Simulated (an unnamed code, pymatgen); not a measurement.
**What cell gives these lines?**

The list is the powder pattern of one crystalline phase, taken with neutrons of λ = 1.594 Å. Its formula is Mg3W. Its calculated density is 5.77 g/cm³.

Calculated pattern (pymatgen): kinematic powder neutron diffraction, constant wavelength, bound coherent scattering lengths of natural elements, Lorentz factor 1/(sin² θ cos θ), nuclear scattering alone, no thermal factor. Listed are lines of intensity 1 or more between 5° and 130°.

```
 2θ (°)      I
 38.401  100.0
 44.637   57.4
 64.967   63.0
 78.064   99.5
 82.258   31.3
 98.842   20.4
111.718   79.7
116.241   80.5
```

Q: What are the crystal system, the lattice parameters and the possible space groups?

Take 1/d² = (2 sin θ/λ)² for each line. The values are whole multiples N of one number, 0.056759 Å⁻², so the metric is cubic with N = h² + k² + l².

```
 2θ (°)  1/d² (Å⁻²)   N  hkl  a = d√N (Å)
 38.401     0.17027   3  111       4.1975
 44.637     0.22703   4  200       4.1974
 64.967     0.45407   8  220       4.1974
 78.064     0.62435  11  311       4.1974
 82.258     0.68110  12  222       4.1974
 98.842     0.90813  16  400       4.1974
111.718     1.07842  19  331       4.1974
116.241     1.13518  20  420       4.1974
```

Cell: a = 4.1974 Å; volume 74.0 Å³.

A caution: the listed lines alone also index on a primitive cell 4 times smaller. The lines that need the cell above are too weak to be listed or lie outside the range, so it follows only from the chemistry or from better data.

In the true cell: In the true structure no condition holds for general hkl: the lattice is primitive. The space group sets no further condition on zones or rows. Absences alone leave P23, Pm-3, P432, P-43m and Pm-3m; intensities must choose among them. The listed lines don't settle it: they also obey conditions that the true group lacks (for one, hkl: h, k, l all odd or all even), since the lines that break them are weak, overlapped or out of range. Groups such as F23, Fm-3, F432, F-43m, Fm-3m, Pn-3, Pn-3m and Pa-3, each with conditions of its own, can't be excluded from this list.

Z = ρV/(1.6605 M) = 5.77 × 74.0/(1.6605 × 256.75) = 1.00, so Z = 1.

The pattern was computed from this structure, Mg3W, Pm-3m (no. 221):

| site | atom | x | y | z |
| --- | --- | --- | --- | --- |
| 1a | W | 0 | 0 | 0 |
| 3c | Mg | 1/2 | 1/2 | 0 |

The structure is made up (other elements in a known structure type) and was relaxed with DFT (PBE) in that symmetry; it need not be stable.

What the underlying runs cost (Mg3W), all on 4 threads of Intel Xeon 6975P-C (Granite Rapids), shared host:

| program | run | level | atoms | k-mesh | cutoff | wall time |
| --- | --- | --- | --- | --- | --- | --- |
| pymatgen | neutron powder pattern | – | – | – | – | 1 s |
| unnamed code | cell relaxation | PBE | 4 | 6×6×6 | 420 eV | 1.8 s |

[Logs are printed without paths, hosts, clocks, repeated set-up lines and the standing remarks that a program may print on its own settings, such as how far it seeks lower states.]

[A formula made up here can match a known compound.]
